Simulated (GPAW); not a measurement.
# Work function of Cl/Au(111) at several levels

Wanted: work functions and dipole of Cl/Au(111), with the cost of each level.

Calculated with GPAW 26.7.0; GPAW, PAW setups; slab in vacuum, relaxation, in the first sound run; inputs show where later runs differ.

### Step 1. Starting point

The cell holds 5 atoms: 4 Au and 1 Cl. Cell: a = 2.885 Å, b = 2.885 Å, c = 26.930 Å, α = 90.0°, β = 90.0°, γ = 60.0°. Vacuum lies along c.

Coordinates:

```
Au Cl
1.0
     2.88500    0.00000    0.00000
     1.44250    2.49848    0.00000
     0.00000    0.00000   26.92972
Au Cl
4 1
Direct
  0.00000 0.00000 0.33420
  0.33333 0.33333 0.42167
  0.66667 0.66667 0.50915
  0.00000 0.00000 0.59662
  0.33333 0.33333 0.66580
```

### Step 2. Relaxation

The atoms are relaxed first, since the surface dipole, and with it the work function, follows the positions of the outer layers. The lowest 2 atoms are held at bulk positions and keep their forces.

run.py reads:

```python
import json
import numpy as np
from ase import Atoms
from ase.constraints import FixAtoms
from ase.optimize import BFGS
from gpaw import GPAW, PW

slab = Atoms(
    ['Au', 'Au', 'Au', 'Au', 'Cl'],
    positions=[
        [0.00000, 0.00000, 9.00000],
        [1.44250, 0.83283, 11.35559],
        [2.88500, 1.66565, 13.71118],
        [0.00000, 0.00000, 16.06677],
        [1.44250, 0.83283, 17.92972]],
    cell=[[2.885, 0.0, 0.0], [1.4425, 2.49848, 0.0], [0.0, 0.0, 26.92972]],
    pbc=[True, True, False])

slab.calc = GPAW(mode=PW(400), xc='PBE', kpts={'size': (13, 13, 1), 'gamma': True},
                 occupations={'name': 'fermi-dirac', 'width': 0.1}, nbands='160%',
                 convergence={'density': 1e-05}, maxiter=200,
                 poissonsolver={'dipolelayer': 'xy'},
                 symmetry={'tolerance': 1e-3, 'extra_ids': [1, 1, 0, 0, 0]}, txt='slab.txt')
result = {}
slab.set_constraint(FixAtoms([0, 1]))
path = []
opt = BFGS(slab, maxstep=0.2)
opt.attach(lambda: path.append((slab.get_potential_energy(), slab.positions.tolist(), slab.get_forces().tolist())))
result['relaxed'] = bool(opt.run(fmax=0.03, steps=40))
result['path'] = path
energy = slab.get_potential_energy()
fermi = slab.calc.get_fermi_level()
v = slab.calc.get_electrostatic_potential().mean((0, 1)) - fermi
n = slab.calc.get_pseudo_density().mean((0, 1))
L = slab.cell[2, 2]
z = np.arange(len(v)) * L / len(v)
low, high = slab.positions[:, 2].min(), slab.positions[:, 2].max()
below, above = np.interp([low - 6.8, high + 6.8], z, v)
slopes = [np.interp(x, z, np.gradient(v, z)) for x in (low - 6.8, high + 6.8)]
eps = np.array([[slab.calc.get_eigenvalues(k, s) for k in range(len(slab.calc.get_ibz_k_points()))]
                for s in range(slab.calc.get_number_of_spins())]) - fermi
top, bottom = eps[eps < 0].max(), eps[eps > 0].min()
dipole = slab.get_dipole_moment()[2]
print(f'energy {energy:.4f} eV, Fermi level {fermi:.4f} eV, dipole {dipole:.5f} e A')
print(f'potential 6.8 A off the faces, from the Fermi level: lower {below:.4f} eV, upper {above:.4f} eV')
print(f'slope of the potential there: lower {slopes[0]:.5f}, upper {slopes[1]:.5f} eV/A')
print(f'nearest levels on the mesh: {top:.4f} and {bottom:.4f} eV')
print('magnetic moment', round(slab.get_magnetic_moment(), 3))
result.update(energy=energy, fermi=fermi, dipole=dipole, below=below, above=above, slopes=slopes, edges=[top, bottom],
              z=z.tolist(), v=v.tolist(), n=n.tolist(), positions=slab.positions.tolist(),
              forces=slab.get_forces(apply_constraint=False).tolist(), moments=slab.get_magnetic_moments().tolist())
json.dump(result, open('result.json', 'w'))
```

On the command line:

```console
$ OMP_NUM_THREADS=1 OPENBLAS_NUM_THREADS=1 python run.py
```

What it wrote:

```text
Step          Energy          fmax
BFGS:    0      -12.659315        2.716361
BFGS:    1      -12.812914        2.044278
BFGS:    2      -13.004179        0.964566
BFGS:    3      -13.048290        0.640732
BFGS:    4      -13.086856        0.719449
BFGS:    5      -13.112464        0.692254
BFGS:    6      -13.127389        0.561022
BFGS:    7      -13.142733        0.587611
BFGS:    8      -13.166883        0.816905
BFGS:    9      -13.196631        0.869178
BFGS:   10      -13.221395        0.737183
BFGS:   11      -13.241256        0.523908
BFGS:   12      -13.258268        0.270080
BFGS:   13      -13.266227        0.109495
BFGS:   14      -13.267441        0.027259
energy -13.2341 eV, Fermi level 0.6307 eV, dipole -0.05647 e A
potential 6.8 A off the faces, from the Fermi level: lower 5.1759 eV, upper 6.5891 eV
slope of the potential there: lower -0.00004, upper -0.00004 eV/A
nearest levels on the mesh: -0.0172 and 0.0259 eV
magnetic moment 0.0
```

It took 23 min on 1 thread of Arm Neoverse V1, shared host; peak memory 0.23 GiB.

Step by step:

```
step  energy less that of the first step (eV)  largest force (eV/Å)
   1                                   0.0000                2.7164
   2                                  -0.1527                2.0443
   3                                  -0.3435                0.9646
   4                                  -0.3884                0.6407
   5                                  -0.4285                0.7194
   6                                  -0.4554                0.6923
   7                                  -0.4707                0.5610
   8                                  -0.4863                0.5876
   9                                  -0.5106                0.8169
  10                                  -0.5405                0.8692
  11                                  -0.5655                0.7372
  12                                  -0.5852                0.5239
  13                                  -0.6017                0.2701
  14                                  -0.6090                0.1095
  15                                  -0.6098                0.0273
```

The atoms that moved most (Å):

```
atom     dx     dy     dz  length
 Cl5  0.000  0.000  0.821   0.821
 Au4  0.000  0.000  0.212   0.212
 Au3  0.000  0.000  0.115   0.115
```

The relaxed structure:

```cif
data_structure
_symmetry_space_group_name_H-M 'P 1'
_symmetry_Int_Tables_number 1
_cell_length_a 2.8850
_cell_length_b 2.8850
_cell_length_c 26.9297
_cell_angle_alpha 90.000
_cell_angle_beta 90.000
_cell_angle_gamma 60.000
_cell_volume 194.11
loop_
_atom_site_label
_atom_site_type_symbol
_atom_site_fract_x
_atom_site_fract_y
_atom_site_fract_z
_atom_site_occupancy
Au1 Au 0.00000 0.00000 0.33420 1
Au2 Au 0.33333 0.33333 0.42167 1
Au3 Au 0.66667 0.66667 0.51340 1
Au4 Au 0.00000 0.00000 0.60448 1
Cl5 Cl 0.33333 0.33333 0.69627 1
```

Numbers from this step:

| Property | Result |
| --- | --- |
| dipole along the normal | -0.05647 e·Å |
| levels nearest the Fermi level on the mesh | -0.01720, 0.02592 eV from the Fermi level |
| upper work function | 6.589 eV |
| lower work function | 5.176 eV |

Table of electrostatic potential energy of an electron (without an applied field's), less the Fermi level, planar mean by z:

```
z (Å)  electrostatic potential energy of an electron (without an applied field's), less the Fermi level, planar mean (eV)
  0.0                                                                                                                5.88
  0.5                                                                                                                5.18
  1.0                                                                                                                5.18
  1.5                                                                                                                5.18
  2.0                                                                                                                5.18
  2.5                                                                                                                5.18
  3.0                                                                                                                5.18
  3.5                                                                                                                5.18
  4.0                                                                                                                5.18
  4.5                                                                                                                5.18
  5.0                                                                                                                5.17
  5.5                                                                                                                5.17
  6.0                                                                                                                5.16
  6.5                                                                                                                5.11
  7.0                                                                                                                4.93
  7.5                                                                                                                4.18
  8.0                                                                                                               0.994
  8.5                                                                                                               -10.7
  9.0                                                                                                               -23.1
  9.5                                                                                                               -11.0
 10.0                                                                                                              -0.253
 10.5                                                                                                               -2.14
 11.0                                                                                                               -16.2
 11.5                                                                                                               -22.0
 12.0                                                                                                               -6.61
 12.5                                                                                                               0.971
 13.0                                                                                                               -2.38
 13.5                                                                                                               -17.0
 14.0                                                                                                               -21.4
 14.5                                                                                                               -5.75
 15.0                                                                                                                1.09
 15.5                                                                                                               -3.04
 16.0                                                                                                               -18.3
 16.5                                                                                                               -20.1
 17.0                                                                                                               -4.31
 17.5                                                                                                                2.54
 18.0                                                                                                               0.910
 18.5                                                                                                               -15.1
 19.0                                                                                                               -14.9
 19.5                                                                                                                1.79
 20.0                                                                                                                5.72
 20.5                                                                                                                6.43
 21.0                                                                                                                6.56
 21.5                                                                                                                6.58
 22.0                                                                                                                6.59
 22.5                                                                                                                6.59
 23.0                                                                                                                6.59
 23.5                                                                                                                6.59
 24.0                                                                                                                6.59
 24.5                                                                                                                6.59
 25.0                                                                                                                6.59
 25.5                                                                                                                6.59
 26.0                                                                                                                6.59
 26.5                                                                                                                6.59
```

The pseudo valence density, planar mean oscillates, so the rows of the table below give means over windows of 2.37 Å about each position, cut where the curve ends. Its maxima inside the range that stand out by 2 % of the span (Å: e/Å³): 9.0: 1.26, 11.4: 1.26, 13.8: 1.27, 16.4: 1.24, 18.5: 0.630, 19.0: 0.625. Its minima: 10.1: 0.248, 12.5: 0.216, 15.1: 0.215, 17.5: 0.164, 18.7: 0.579.

The pseudo valence density, planar mean by z; means over each step:

```
z (Å)  pseudo valence density, planar mean (e/Å³)
 3.56                                      3.6e-6
 5.93                                     0.00220
 8.29                                       0.526
10.67                                       0.647
13.04                                       0.613
15.41                                       0.614
17.77                                       0.431
20.14                                       0.152
22.52                                      7.7e-5
```

The relaxation lowered the energy of the cell by 0.610 eV (energies extrapolated to zero smearing; the optimiser's log prints free energies). The largest force left on a free atom is 0.027 eV/Å.

### Step 3. The slab's potential

The work function is the vacuum plateau of the electrostatic potential less the Fermi level; a dipole layer lets the two faces have plateaus of their own.

This step: GPAW, PAW setups; slab in vacuum (GPAW 26.7.0).

run.py: that of step 2 with these lines changed.

```diff
@@ -3,4 +3,2 @@
 from ase import Atoms
-from ase.constraints import FixAtoms
-from ase.optimize import BFGS
 from gpaw import GPAW, PW
@@ -12,5 +10,5 @@
         [1.44250, 0.83283, 11.35559],
-        [2.88500, 1.66565, 13.71118],
-        [0.00000, 0.00000, 16.06677],
-        [1.44250, 0.83283, 17.92972]],
+        [2.88500, 1.66565, 13.82573],
+        [-0.00000, -0.00000, 16.27845],
+        [1.44250, 0.83283, 18.75025]],
     cell=[[2.885, 0.0, 0.0], [1.4425, 2.49848, 0.0], [0.0, 0.0, 26.92972]],
@@ -22,10 +20,4 @@
                  poissonsolver={'dipolelayer': 'xy'},
-                 symmetry={'tolerance': 1e-3, 'extra_ids': [1, 1, 0, 0, 0]}, txt='slab.txt')
+                 symmetry={'tolerance': 1e-3}, txt='slab.txt')
 result = {}
-slab.set_constraint(FixAtoms([0, 1]))
-path = []
-opt = BFGS(slab, maxstep=0.2)
-opt.attach(lambda: path.append((slab.get_potential_energy(), slab.positions.tolist(), slab.get_forces().tolist())))
-result['relaxed'] = bool(opt.run(fmax=0.03, steps=40))
-result['path'] = path
 energy = slab.get_potential_energy()
```

What it wrote:

```text
energy -13.2341 eV, Fermi level 0.6307 eV, dipole -0.05646 e A
potential 6.8 A off the faces, from the Fermi level: lower 5.1758 eV, upper 6.5890 eV
slope of the potential there: lower -0.00005, upper -0.00003 eV/A
nearest levels on the mesh: -0.0172 and 0.0260 eV
magnetic moment 0.0
```

Run time: 96 s. Hardware: 1 thread; peak memory 0.23 GiB.

This step gave:

```
dipole along the normal                    : -0.05646 e·Å
levels nearest the Fermi level on the mesh : -0.01716, 0.02596 eV from the Fermi level
```

The electrostatic potential energy of an electron (without an applied field's), less the Fermi level, planar mean oscillates, so the rows of the table below give means over windows of 2.48 Å about each position, cut where the curve ends. Its maxima inside the range that stand out by 2 % of the span (Å: eV): 10.1: 0.398, 12.6: 1.13, 15.1: 1.19, 17.7: 2.99. Its minima: 9.0: -23.2, 11.3: -23.4, 13.8: -23.4, 16.3: -23.3, 18.7: -22.3.

Electrostatic potential energy of an electron (without an applied field's), less the Fermi level, planar mean against z; means over each step:

```
z (Å)  electrostatic potential energy of an electron (without an applied field's), less the Fermi level, planar mean (eV)
 1.24                                                                                                                5.23
 3.72                                                                                                                5.18
 6.20                                                                                                                5.05
 8.68                                                                                                               -8.41
11.16                                                                                                               -9.39
13.64                                                                                                               -9.17
16.12                                                                                                               -8.97
18.60                                                                                                               -4.98
21.08                                                                                                                6.41
23.56                                                                                                                6.59
26.04                                                                                                                6.56
```

The pseudo valence density, planar mean by z:

```
z (Å)  pseudo valence density, planar mean (e/Å³)
  5.0                                      4.5e-5
  5.5                                      1.7e-4
  6.0                                      6.6e-4
  6.5                                     0.00263
  7.0                                      0.0109
  7.5                                      0.0455
  8.0                                       0.203
  8.5                                       0.649
  9.0                                        1.24
  9.5                                       0.651
 10.0                                       0.288
 10.5                                       0.343
 11.0                                       0.857
 11.5                                        1.16
 12.0                                       0.491
 12.5                                       0.216
 13.0                                       0.350
 13.5                                       0.912
 14.0                                        1.15
 14.5                                       0.460
 15.0                                       0.226
 15.5                                       0.381
 16.0                                       0.976
 16.5                                        1.06
 17.0                                       0.393
 17.5                                       0.165
 18.0                                       0.330
 18.5                                       0.623
 19.0                                       0.614
 19.5                                       0.296
 20.0                                      0.0594
 20.5                                      0.0102
 21.0                                     0.00191
 21.5                                      3.5e-4
 22.0                                      6.4e-5
```

Force by atom:

```
atom  x (eV/Å)  y (eV/Å)  z (eV/Å)   size
 Au1     0.000     0.000    -0.570  0.570
 Au2     0.000     0.000     0.601  0.601
 Au3     0.000     0.000    -0.028  0.028
 Au4     0.000     0.000    -0.023  0.023
 Cl5     0.000     0.000     0.020  0.020
```

The potential is flat to 4.6e-5 eV/Å where it is read, so the vacuum is wide enough.

(Continued in part 2 of 3.)

[Logs are printed without paths, hosts, clocks, repeated set-up lines and the standing remarks that a program may print on its own settings, such as how far it seeks lower states.]

[Hosts, paths, dates, database ids (printed as entryN), source tags and the programs' standing remarks are cut or masked in the printed files.]
